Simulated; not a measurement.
The 1T-ZrS2 bilayer (AA) under a gate. The cell holds 6 atoms: 4 S and 2 Zr. Cell: a = 3.641 Å, b = 3.641 Å, c = 47.969 Å, α = 90.0°, β = 90.0°, γ = 120.0°. Regions: layer 1: 1T-ZrS2, 3 atoms (2 S and 1 Zr); layer 2: 1T-ZrS2, 3 atoms (2 S and 1 Zr). Vacuum lies along c. The calculation used plane-wave DFT, PBE-D3(BJ), built-in PAW (and 2 further levels or steps), with cutoff 420 eV, 48×48×1 k-mesh, Fermi-Dirac occupations, smearing width 0.02585 eV, 2 layers, stack 1T-ZrS2 bilayer (AA), gates one, above, added electrons 0, PAW set soft 2, distance from the layer to a gate 5 Å in one of its runs. The gap with uncharged gates is 1.01 eV, the gate voltage at 10×10¹³ holes per cm² is -8.18 V and the gate voltage at 10×10¹³ electrons per cm² is +7.86 V. The total capacitance near 8×10¹³ holes per cm² are 2.10 µF/cm². It took 12 runs, 87 min in all on 4 threads of Arm Neoverse N1, shared host (the runs of this entry). Putting 10×10¹³ holes per cm² on the layer takes -8.18 V on the gate; how far the Fermi level moves against the bands is taken for single layers without spin and with an even electron count alone. Between the first holes and the first electrons the voltage runs over 2.53 V: the drop across the plates for that charge, plus the way of the Fermi level through the region of the 1.01 eV gap. The zero of the voltage lies where the smearing puts the uncharged Fermi level. The program's warnings: xc potential rough in thin density. Spin-orbit coupling is left out.

[Hosts, paths, dates, database ids (printed as entryN), source tags and the programs' standing remarks are cut or masked in the printed files.]

[Maps of the electrostatic potential energy from the program leave out the sawtooth potential of an applied field or a dipole correction, so their vacuum need not be flat; planar profiles and work functions include it.]
